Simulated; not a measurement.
# What other settings do to the phonons of LaAs (model cell, started as wurtzite), part 2 of 3

Wanted: the effect of changed and faulty phonon settings on LaAs (model cell, started as wurtzite).

DFT PBEsol, scalar-relativistic, plane waves, PAW.

So far. Step 2 (Modes at Γ): Before it was imposed, the acoustic sum rule was missed by 2.6e-5 eV/Å². Small misses are needed for a sound result but don't prove that mesh and cutoff are converged. The lowest optical mode is real, 74.9 cm⁻¹.

The structure was built from a prototype and need not be the compound's stable phase.

## Step 3: Phonons on a q mesh

Stability and thermal properties need the whole zone. Linear response on a 3×3×2 q mesh gives force constants as far as a supercell of that size would.

input.yaml reads:

```yaml
crystal:
  lattice:
    - [5.1458446695, 0.0, 0.0]
    - [-2.5729223347, 4.4564322077, 0.0]
    - [0.0, 0.0, 6.0717946501]
  atoms:
    - { symbol: La, position: [0.3333333333, 0.6666666667, -0.0625] }
    - { symbol: La, position: [0.6666666667, 0.3333333333, 0.4375] }
    - { symbol: As, position: [0.3333333333, 0.6666666667, 0.4375] }
    - { symbol: As, position: [0.6666666667, 0.3333333333, 0.9375] }
kpoints:
  mp_grid: { grid: [9, 9, 8] }
hamiltonian:
  xc: pbesol
scf:
  occupations: { method: gaussian, width: 0.1 }
output:
  eigenvalues: true
phonons:
  method: dfpt
  qmesh: [3, 3, 2]
  temperatures: { t_max: 1000, t_step: 50 }
  qpath:
    path:
      - [[0.0, 0.0, 0.0], [0.5, 0.0, 0.0], [0.33333333, 0.33333333, 0.0], [0.0, 0.0, 0.0], [0.0, 0.0, 0.5], [0.5, 0.0, 0.5], [0.33333333, 0.33333333, 0.5], [0.0, 0.0, 0.5]]
      - [[0.5, 0.0, 0.5], [0.5, 0.0, 0.0]]
      - [[0.33333333, 0.33333333, 0.5], [0.33333333, 0.33333333, 0.0]]
    npoints: 10
```

On the command line:

```
$ dft run input.yaml --threads 4 --pin off --max-ram 7168MiB --backend cpu --events-out ev --progress --plain --runs-dir out
```

Numbers of over 12 decimals in the logs are rounded to 6 here.

Output:

```text
Warning: phonons: the dynamical matrix that this run interpolates holds no multipole term above the dipole-dipole one, and a site of this crystal is no centre of inversion, so its interpolated transverse optical and acoustic branches and sound speeds can stay off near Gamma, and the density of states and the thermodynamics with them. What a run solves at a wave vector of phonons.qpoints, Gamma apart, where the deck admits one, is free of this, and under fd what a larger phonons.supercell samples
[...]
Crystal: 4 atoms, lattice volume = 139.239 Å³
Basis set: ecut = 420 eV, 2703 PW (Γ), exchange–correlation on 72×72×96 points (8 copies of the dense FFT grid, shifted against one another)
Bands: 32, of which v1, the nominal top of the filled ones, is band 26 counted from 1 (25 counted from 0)
Symmetry: 24 space group operations
k-points: 60 of 648
[...]
SCF iter   1: F=—  HF=-21953.637727 eV  |F-HF|=—  |Δ(HF+E_count)|=         —  Δρ=2.22e-3  dr2=1.11e-2  ethr=1.77e-3  ⟨swp⟩=6.5  Hψ=7524  notcnv=0
[...]
SCF iter  11: F=-21953.635064 eV  HF=-21953.635064 eV  |F-HF|=7.28e-12  |Δ(HF+E_count)|=  1.06e-10  Δρ=5.42e-8  dr2=4.50e-12  ethr=1.00e-12  ⟨swp⟩=14.4  Hψ=10816  notcnv=0
SCF 1 converged in 11 iterations: F = -21953.635064 eV  dr2 = 4.50e-12
[...]
iter 1 solved again at ethr=8.42e-8 eV; its pass at ethr=3.10e-3 eV (dr2=4.38e-5 eV) is discarded
SCF iter   1: F=—  HF=-21953.635065 eV  |F-HF|=—  |Δ(HF+E_count)|=         —  Δρ=4.34e-7  dr2=1.11e-10  ethr=8.42e-8  ⟨swp⟩=6.0  Hψ=13751  notcnv=0
eigensolver tolerance schedule: the retry pair's looser diagonalisation over-reported the residual by 395413.20 of it (diagonalisation noise at an unbounded share of the residual, at the tolerance the schedule requests for it); recorded, not acted on — ethr = c·dr2/N_el stays at c = 1.0e-1
[...]
SCF iter   2: F=—  HF=-21953.635064 eV  |F-HF|=—  |Δ(HF+E_count)|=   1.32e-6  Δρ=2.06e-7  dr2=2.73e-11  ethr=1.00e-12  ⟨swp⟩=3.9  Hψ=6243  notcnv=0
[...]
SCF iter   4: F=-21953.635064 eV  HF=-21953.635064 eV  |F-HF|=0.00e0  |Δ(HF+E_count)|=  7.28e-12  Δρ=8.15e-8  dr2=4.55e-12  ethr=1.00e-12  ⟨swp⟩=3.0  Hψ=4212  notcnv=0
SCF 2 converged in 4 iterations: F = -21953.635064 eV  dr2 = 4.55e-12
k-points: 185 of 648 (irreducible under 2 space group operations, time reversal used)
[...]
SCF iter   6: F=-21953.634899 eV  HF=-21953.634899 eV  |F-HF|=2.18e-11  |Δ(HF+E_count)|=  9.82e-11  Δρ=9.62e-8  dr2=2.12e-11  ethr=1.00e-12  ⟨swp⟩=14.3  Hψ=26068  notcnv=0
SCF 3 converged in 6 iterations: F = -21953.634899 eV  dr2 = 2.12e-11
NSCF: frozen V_eff on 95 k-points
DFPT response loops at Γ: preconditioner auto → Resta (q_TF=auto, 2.315 Å⁻¹)  ε∞=35.5 (no band partly filled); β = 1.00, the filter's whole step (`scf.mixing.beta` (0.50) is not read by the response loops at its default; to damp them type it under 1.00, their step now; it binds the ground state too); Broyden in place of MSR1
── the response to a field inside a basis, on 12×12×12 k-points: an SCF that follows is theirs, and a resumed run solves both again ──
Bands: 27, of which v1, the nominal top of the filled ones, is band 26 counted from 1 (25 counted from 0)
k-points: 252
[...]
Eigensolver: Dense (252 Hₖ)
SCF iter   1: F=—  HF=-21953.625300 eV  |F-HF|=—  |Δ(HF+E_count)|=         —  Δρ=5.26e-5  dr2=2.36e-6  ethr=1.00e-1
[...]
SCF iter   3: F=-21953.625302 eV  HF=-21953.625302 eV  |F-HF|=2.25e-8  |Δ(HF+E_count)|=   6.98e-7  Δρ=3.73e-6  dr2=3.28e-8  ethr=1.29e-9
SCF 1 converged in 3 iterations: F = -21953.625302 eV  dr2 = 3.28e-8
[...]
WARN: eigensolver did not converge in 21 slots of this pass, the one above among them; of largest residual over every band (k=52): 1 band(s) unlocked (lowest unlocked band 31, counted from 0; max residual 2.28e-3 eV among the unlocked bands, 2.28e-3 eV over every band); of lowest unlocked band (k=10): band 31
[...]
DFPT response loops at q = (0, 0, 0) (fractional): preconditioner auto → Kerker (q_TF=auto, 2.315 Å⁻¹) (partly filled bands, converged f_vac=0.098); β = 1.00, the filter's whole step (`scf.mixing.beta` (0.50) is not read by the response loops under this deck's `scf.mixing.preconditioner`; to damp them name `kerker` or `kerker_dos`, under which they read `scf.mixing.beta`, and type it under 1.00, their step now; both keys bind the ground state too); Broyden in place of MSR1
[...]
SCF converged after 11 iterations
Free energy (F): -21953.635064 eV
[...]
Internal energy: -21953.634737 eV  (E = F + TS)
E sigma→0 (E₀):  -21953.634900 eV
Entropy (-TS):   -0.000327 eV (-0.082 meV/atom)
Fermi energy:    7.794630 eV
[...]
--- Band table (eV; the first three rows and the last of 60) ---
  k-point 0: bands = [... 22 lower, 6.1681, 6.1681, 6.8695, 7.7927, 8.8623, 8.8623, 9.1102, 9.9464, ... 2 higher]
  k-point 1: bands = [... 22 lower, 6.1323, 6.1323, 6.6454, 7.3578, 8.9895, 8.9895, 9.1582, 9.9592, ... 2 higher]
  k-point 2: bands = [... 22 lower, 6.0454, 6.0454, 6.1619, 6.5665, 9.2816, 9.3046, 9.3046, 9.9665, ... 2 higher]
  k-point 59: bands = [... 22 lower, 6.3530, 6.3530, 6.6428, 6.6428, 9.1147, 9.1147, 9.7853, 9.7853, ... 2 higher]
--- Phonons (Γ-DFPT): 4 representative perturbations + reference (Σ response iterations 12) ---
  ASR residual: 3.141e-5 → 0.000e0 eV/Å²; symmetrization residual: 2.066e-6 eV/Å²
  ASR residual per site (eV/Å²): 3.14e-5 3.14e-5 9.63e-6 9.63e-6
[...]
Unit cell's response to a homogeneous field: 3 representative field directions (Σ response iterations 15)
  ε∞ (high-frequency dielectric tensor):
        9.344479     0.000000     0.000000
        0.000000     9.344479     0.000000
        0.000000     0.000000    21.450428
  ε⁰ (static dielectric tensor): not given — the deck does not say what the cell's rigid motions are, and on a molecule in a box or a wire the rigid rotations would enter the sum over the modes at Γ. For a crystal or a slab, whose only rigid motions are the translations, set phonons.rigid_motions: translations.
  Born effective charges Z* (e; rows j = field, columns β = displacement):
    site 0:
         3.22486    0.00000    0.00000
         0.00000    3.22486    0.00000
         0.00000    0.00000    5.72967
    site 1:
         3.22486    0.00000    0.00000
         0.00000    3.22486    0.00000
         0.00000    0.00000    5.72967
    site 2:
        -3.22486   -0.00000    0.00000
        -0.00000   -3.22486    0.00000
         0.00000    0.00000   -5.72967
    site 3:
        -3.22486   -0.00000    0.00000
        -0.00000   -3.22486    0.00000
         0.00000    0.00000   -5.72967
  Z* charge neutrality: 7.466e-3 e pre-enforcement
  solved inside a basis spanned on the 9×9×8 k-mesh, on 12×12×12 k-points transformed towards the longest dipole: ε∞ is read to err by 1.1e-1, Z* by 6.0e-2 e; Z* is corrected for what the basis lacks
  optical modes at Γ without the LO–TO term, one row a degenerate level:
      ω (cm⁻¹)  modes    IR ((D/Å)²/amu)
         74.94      2             0.0000
        102.58      1             0.0000
        115.27      1            31.1235
        148.66      1             0.0000
        156.73      2             0.0000
        159.64      2            19.7188
  optical modes at Γ + LO–TO along q̂ = [1.0000, 0.0000, 0.0000]:
      ω (cm⁻¹)  modes    IR ((D/Å)²/amu)
         74.94      2             0.0000
        102.58      1             0.0000
        115.27      1            31.1235
        148.66      1             0.0000
        156.73      2             0.0000
        159.64      1             9.8594
        204.07      1             9.8594
  optical modes at Γ + LO–TO along q̂ = [0.0000, 1.0000, 0.0000]:
      ω (cm⁻¹)  modes    IR ((D/Å)²/amu)
         74.94      2             0.0000
        102.58      1             0.0000
        115.27      1            31.1235
        148.66      1             0.0000
        156.73      2             0.0000
        159.64      1             9.8594
        204.07      1             9.8594
  optical modes at Γ + LO–TO along q̂ = [0.0000, 0.0000, 1.0000]:
      ω (cm⁻¹)  modes    IR ((D/Å)²/amu)
         74.94      2             0.0000
        102.58      1             0.0000
        148.66      1             0.0000
        156.73      2             0.0000
        159.64      2            19.7188
        188.45      1            31.1235
--- Phonons (arbitrary-q DFPT): 6 irreducible q on the 3×3×2 mesh ---
  q = [0.0000, 0.0000, 0.0000] (star 1, of the zone-centre solve; hermiticity 7.26e-7, symmetrization 9.78e-11): 0.00 0.00 0.00 74.94 74.94 102.58 115.27 148.66 156.73 156.73 159.64 159.64
  q = [0.0000, 0.0000, -0.5000] (star 1, 4 solved perturbations in 370 linear systems a pass and spin channel, the states on 125 of 648 k-point pairs; hermiticity 7.39e-7, symmetrization 2.87e-10): 50.56 50.56 50.56 50.56 118.29 118.29 160.75 160.75 160.75 160.75 168.00 168.00
  q = [0.0000, 0.3333, 0.0000] (star 6, 6 solved perturbations on 225 of 648 k-point pairs; hermiticity 4.50e-7, symmetrization 1.23e-10): 9.17 47.97 80.76 84.10 91.70 116.85 139.60 149.69 151.92 152.85 155.62 185.11
[...]
sum rule: each row above includes the acoustic sum rule's correction from the zone centre's row sums; it moved no ω² by more than (0.25 cm⁻¹)²
  mesh force constants: q→R imaginary residual 0.00e0; ASR residual 3.141e-5 → 0.000e0 eV/Å²; symmetrization residual 8.882e-15 eV/Å²
  interpolated dispersion: 94 rows × 12 modes
  density of states and harmonic sums: on the 15×15×10 q-mesh, interpolated from the force constants of a 3×3×2 supercell (with the dipole–dipole term)
  largest difference from the sums on the solved wave vectors: F 1.68e-2 eV, S 2.95e-5 and C_V 1.26e-5 eV/K
  zero-point energy: 0.089191 eV/cell   skipped modes (ω ≤ 0): 9, of them read as no rigid motion or as one in doubt: 6 (1.867e-2 modes/cell left out, lowest -6.86 cm⁻¹)   left out of the sums: 1.67e-3 of the cell's modes: C_V's classical limit lies that fraction below 3 k_B per atom; for a crystal, a wire or a layer, F and S can be off by more, and a phonons.interpolated_qmesh denser along its periods is the remedy for the sampling
```

Elapsed: 17 min, on 4 threads of Arm Neoverse V1, shared host; peak memory 3.9 GiB; 66 min of CPU time.

Numbers from this step:

```
sum-rule residual before enforcement                    : 3.14e-5 eV/Å²
lowest frequency on the path                            : -6.864 cm⁻¹
highest frequency on the path or at a solved wavevector : 204.1 cm⁻¹
lowest mode on the q mesh (acoustic modes at Γ apart)   : 9.17 cm⁻¹
```

Frequencies (cm⁻¹) solved at each irreducible wavevector; negative means imaginary. Frequencies by wavevector, by row:

```csv
q in reciprocal lattice units,star,mode 1,mode 2,mode 3,mode 4,mode 10,mode 11,mode 12
0 0 0,1,0,0,0,74.9,156.7,159.6,159.6
0 0 -0.5,1,50.6,50.6,50.6,50.6,160.8,168,168
0 0.3333 0,6,9.2,48,80.8,84.1,152.8,155.6,185.1
0 0.3333 -0.5,6,56.6,56.6,85.5,85.5,158,177.7,177.7
0.3333 0.3333 0,2,39.4,73.3,73.3,99.4,154.5,158.6,158.6
0.3333 0.3333 -0.5,2,75.8,75.8,92.7,92.7,155,165.5,165.5
```

Symmetry leaves 6 wavevectors to solve. The lowest mode among them, the acoustic zeros apart, lies at q = (0, 0.333, 0) and is real, 9.2 cm⁻¹. Between them the interpolated path dips to 7i cm⁻¹.

## Step 4: Test: another q mesh

The change under test: another q mesh. The response couples k to k + q. Against the base run the input also has a cap on SCF iterations.

Edit input.yaml of step 3 so:

```diff
@@ -16,2 +16,3 @@
   occupations: { method: gaussian, width: 0.1 }
+  max_iter: 50
 output:
@@ -20,3 +21,3 @@
   method: dfpt
-  qmesh: [3, 3, 2]
+  qmesh: [5, 5, 3]
   temperatures: { t_max: 1000, t_step: 50 }
```

Output:

```text
Warning: phonons: the dynamical matrix that this run interpolates holds no multipole term above the dipole-dipole one, and a site of this crystal is no centre of inversion, so its interpolated transverse optical and acoustic branches and sound speeds can stay off near Gamma, and the density of states and the thermodynamics with them. What a run solves at a wave vector of phonons.qpoints, Gamma apart, where the deck admits one, is free of this, and under fd what a larger phonons.supercell samples
Warning: the 9x9x8 k mesh does not hold 74 of the 75 requested q, among them q = (0, 0, 0.333333) of phonons.qmesh (the mesh's divisions times q: (0, 0, 2.666667)), which it misses, and the deck smears. If the converged state has partly filled bands (fractional occupations, or a band filled at one k or k + q and empty at another: a metal; a gapped crystal whose smearing reaches a band edge, as Fermi-Dirac does for a gap under about twenty widths; or one whose k mesh leaves the Fermi level beyond a band edge at some k + q) the run will refuse this, after the SCF or at the pair pass of the first q whose k + q partners show such bands. [rest of the remark cut]
Warning: the 9x9x8 k mesh does not hold 74 of the 75 requested q, among them q = (0, 0, 0.333333) of phonons.qmesh (the mesh's divisions times q: (0, 0, 2.666667)), which it misses. Where each spin channel of the converged state fills one whole number of bands, its own, at every k and k + q (a gapped crystal under scf.occupations.method: fixed, without spin polarisation, is such a state), the run solves such a q all  [...]
zone centre: on kpoints.mp_grid the ground state, and the responses unless they are solved on pairs of k-points, stand on 125 of the mesh's 648 k-points, reduced under 4 symmetry operations, with k and −k counted as one. Each operation leaves every solved displacement unchanged or reverses it
Engine: dft, aarch64-unknown-linux-gnu
Pseudopotentials: kind: paw
Pseudopotential: La, paw, valence charge 11, recommended cutoff 420 eV (normal), La.paw
Pseudopotential: As, paw, valence charge 15, recommended cutoff 420 eV (normal), As.paw
Functional definition: PBEsol
  exchange = pbesol_x
  correlation = pbesol_c
Crystal: 4 atoms, lattice volume = 139.239 Å³
Basis set: ecut = 420 eV (smoothed over ±3.0 %; plane waves to 437.0 eV, density to 1747.9 eV), 2955 PW (Γ), exchange–correlation on 72×72×96 points (8 copies of the dense FFT grid, shifted against one another)
Bands: 32, of which v1, the nominal top of the filled ones, is band 26 counted from 1 (25 counted from 0)
Symmetry: 24 space group operations
k-points: 125 of 648 (irreducible under 4 space group operations, time reversal used)
Non-local potential: La, projectors of the file, l = 0: 3, l = 1: 2, l = 2: 2, l = 3: 3
[...]
DFPT response loops at Γ: preconditioner auto → Kerker (q_TF=auto, 2.315 Å⁻¹) (partly filled bands, converged f_vac=0.098); β = 1.00, the filter's whole step (`scf.mixing.beta` (0.50) is not read by the response loops under this deck's `scf.mixing.preconditioner`; to damp them name `kerker` or `kerker_dos`, under which they read `scf.mixing.beta`, and type it under 1.00, their step now; both keys bind the ground state too); Broyden in place of MSR1
Formed ahead of the stop:
  ε∞ (high-frequency dielectric tensor):
        9.350911     0.000000     0.000000
        0.000000     9.350911     0.000000
        0.000000     0.000000    21.878869
  Born effective charges Z* (e; rows j = field, columns β = displacement):
    site 0:
         3.22384    0.00000    0.00000
         0.00000    3.22384    0.00000
         0.00000    0.00000    5.78629
    site 1:
         3.22384    0.00000    0.00000
         0.00000    3.22384    0.00000
[...]
site 2:
[...]
0.00000    0.00000   -5.78629
    site 3:
        -3.22384   -0.00000    0.00000
        -0.00000   -3.22384    0.00000
         0.00000    0.00000   -5.78629
Step failed. What follows is not a result of the run: it is the report of the last solve that finished, which converged after 11 SCF iterations.
Free energy (F): -21953.635062 eV
Harris-Foulkes:  -21953.635062 eV  (|F-HF|=3.64e-12)
Internal energy: -21953.634735 eV  (E = F + TS)
E sigma→0 (E₀):  -21953.634898 eV
Entropy (-TS):   -0.000327 eV (-0.082 meV/atom)
Fermi energy:    7.794628 eV
--- Per-component energies (eV) ---
  E_band       = -654.001233
  E_kinetic    = 591.276032
  E_local      = -5329.105108  (includes V_loc(G=0)·N_el)
  E_nonlocal   = -1142.216701
  E_hartree    = 2673.881400
  E_xc         = -434.230863
  E_vxc        = -453.089713  (∫ρ·V_xc dr)
  E_paw        = -14243.973810  (= ΣΔE_a)
  E_vpaw       = 331.371453  (= ΣTr[D̂ρ^β])
  E_aug_tail   = 0.000017  (compensation charges beyond the density's cutoff)
  E_ewald      = -4071.537579
  E_core_change = 2.271876  (= ΣΔE_core)
  E_smearing   = -0.000327  (= −TS)
  E_closure    = -0.000000  (closes the sum)
  Σ components = -21953.635062   (vs F -21953.635062, Δ=0.00e0)
--- Band table (eV; the first three rows and the last of 125) ---
  k-point 0: bands = [... 22 lower, 6.1681, 6.1681, 6.8695, 7.7927, 8.8623, 8.8623, 9.1102, 9.9464, ... 2 higher]
  k-point 1: bands = [... 22 lower, 6.1323, 6.1323, 6.6454, 7.3578, 8.9895, 8.9895, 9.1582, 9.9592, ... 2 higher]
  k-point 2: bands = [... 22 lower, 6.0454, 6.0454, 6.1619, 6.5665, 9.2816, 9.3046, 9.3046, 9.9665, ... 2 higher]
  k-point 124: bands = [... 22 lower, 6.2209, 6.2209, 6.5602, 6.5602, 9.4997, 9.4997, 9.8167, 9.8167, ... 2 higher]
End of that report.
Error: the 9x9x8 k mesh cannot serve 74 of the 75 requested q, among them q = (0, 0, 0.333333) of phonons.qmesh (the mesh's divisions times q: (0, 0, 2.666667)), which it misses, and this state has partly filled bands (fractional occupations, or a band filled at one k or k + q and empty at another: a metal; a gapped crystal whose smearing reaches a band edge, as Fermi-Dirac does for a gap under about twenty widths; or one whose k mesh leaves the Fermi level beyond a band edge at some k + q). For such a state the DFPT dynamical matrix is right only where every k + q is again a mesh point; [rest of the remark cut]
```

Wall time 7.2 min (4 threads); peak memory 4.2 GiB.

The run ended with an error after its SCF cycle had converged; no result of it is taken.

The fault put into the input: a q mesh that the k mesh doesn't hold.

(Part 2 of 3 ends here.)

[Logs are printed without paths, hosts, clocks, repeated set-up lines and the standing remarks that a program may print on its own settings, such as how far it seeks lower states.]

[Hosts, paths, dates, database ids (printed as entryN), source tags and the programs' standing remarks are cut or masked in the printed files.]
